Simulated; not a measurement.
Entries from a set of simulations; values are calculated unless marked as measured.

### Au(100) + 3 layers Cr(100) / 5.0 Å vacuum / Au(100): current against voltage

The cell holds 27 atoms: 24 Au and 3 Cr. Cell: a = 2.884 Å, b = 2.884 Å, c = 68.486 Å, α = 90.0°, β = 90.0°, γ = 90.0°. It derives from Au and Cr. Regions: left lead, 15 atoms (12 Au and 3 Cr); right lead, 12 atoms (12 Au). Vacuum lies along c.

| Property | Result |
| --- | --- |
| method | plane-wave DFT, PBE, PAW files; density and current solved under bias between two reservoirs (Landauer), atoms on ideal sites; PAW set soft_1 (and 1 further level or step) |
| program | unnamed code |
| settings of one run | cutoff 420 eV, 7×7×1 k-mesh, Fermi-Dirac occupations, smearing width 0.1 eV, lead face Au(100), overlayer Cr(100), overlayer layers 3, gap 5 A, plane to plane, PAW set soft 1 |
| cost | 1 run, 24 min in all on 4 threads of Arm Neoverse V1, shared host (the runs of this entry) |
| notes | This run has no spin polarisation, although Cr can carry a moment. The program’s warnings: xc potential rough in thin density. The conductance at 0 V is 1.3 times I/V at 0.5 V: the 0 V transmission averaged over the window of ±0.25 eV, 0.11, gives about that, though the curve under bias need not be the same point by point. Spin-orbit coupling is left out, which matters for Au. The runs have no spin polarisation, although Cr can order magnetically, which would change the channels. |
| conductance at 0 V | 1.2e14 S/m² |
| current density at -1 V | -7.72e13 A/m² |
| current density at -0.5 V | -4.01e13 A/m² |
| current density at 0.5 V | 4.42e13 A/m² |
| current density at 1 V | 7.48e13 A/m² |
| voltage drop at 1 V | 0.936 V |

The junction passes 7.5e13 A/m² at 1 V and has a conductance of 1.2e14 S/m² at 0 V. With 0.13 G0 per surface cell the junction lies between tunnelling and contact.

[Hosts, paths, dates, database ids (printed as entryN), source tags and the programs' standing remarks are cut or masked in the printed files.]
